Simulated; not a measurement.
## 2H-WSTe bilayer, 2H (AA'): dipole of the cell against applied field, fitted and tested on a withheld row

System: 2H-WSTe bilayer, 2H (AA'), 2 Te, 2 W and 2 S in the cell. Cell as run: a = 3.325, b = 3.325, c = 27.882 Å, angles 90.0, 90.0, 120.0°, 6 atoms. From the study “2H-WSTe bilayer (2H stacking) in a perpendicular field”.

Method: plane-wave DFT, PBE-D3(BJ), built-in PAW; response to a field along the normal, atoms held. The program's warnings: vacuum below Fermi and xc potential rough in thin density. Semilocal functionals give gaps that are too small, and excitons are not included. Spin-orbit coupling is left out, which matters for the bands of elements this heavy.

Results; the value marked ? is withheld:

| applied field (V/Å) | dipole of the cell (e·Å) |
| --- | --- |
| -0.1 | -0.1988 |
| 0 | ? |
| 0.1 | -0.0723 |
| 0.2 | -0.0077 |
| 0.3 | 0.0573 |

**Question.** What dipole of the cell should the row at applied field = 0 V/Å hold? Fit a suitable law to the other rows.

**Law.** In a weak field the induced dipole is proportional to the field, so the points should lie on a straight line whose intercept is the permanent dipole. In symbols, p = c0 + c1 F, with dipole of the cell in e·Å.

**Fit.** Least squares on 4 rows: the means are 0.125 for F and -0.055375 for the value; the sums about the means are Sxx = 0.0875 and Sxy = 0.0559875. So c1 = Sxy/Sxx = 0.639857 and c0 = -0.055375 − c1 × 0.125 = -0.135357.

| applied field (V/Å) | computed | fit | computed − fit |
| --- | --- | --- | --- |
| -0.1 | -0.1988 | -0.19934 | 0.00054 |
| 0.1 | -0.0723 | -0.07137 | -0.00093 |
| 0.2 | -0.0077 | -0.00739 | -0.00031 |
| 0.3 | 0.0573 | 0.05660 | 0.00070 |

The slope, 0.64 e Å²/V, is the response of the cell; times 14.40 eV Å it is a polarisability volume α of 9.21 Å³. Over the cell's area of 9.575 Å², 4πα/A = 12.1 Å, which in a slab model is d (1 − 1/ε).

**Prediction.** At applied field = 0 V/Å the law predicts -0.13536 e·Å. The computed value is -0.1361 e·Å, 0.00074 below the prediction (0.5 % of it). The row lies between fitted rows, so this is an interpolation. The miss is about equal to the rms residual of the fit, 0.00066.

Measured cost of this study's runs, whether or not they are used above (PBE-D3(BJ), TeWS, 6 atoms, k-mesh 18×18×1, cutoff 420 eV), all on 4 threads of AMD EPYC (Zen 3), shared host:

| run | runs | wall time |
| --- | --- | --- |
| SCF, bands and DOS | 1 | 40 s |
| SCF and bands | 4 | 46 to 49 s each |

[Hosts, paths, dates, database ids (printed as entryN), source tags and the programs' standing remarks are cut or masked in the printed files.]

[Maps of the electrostatic potential energy from the program leave out the sawtooth potential of an applied field or a dipole correction, so their vacuum need not be flat; planar profiles and work functions include it.]
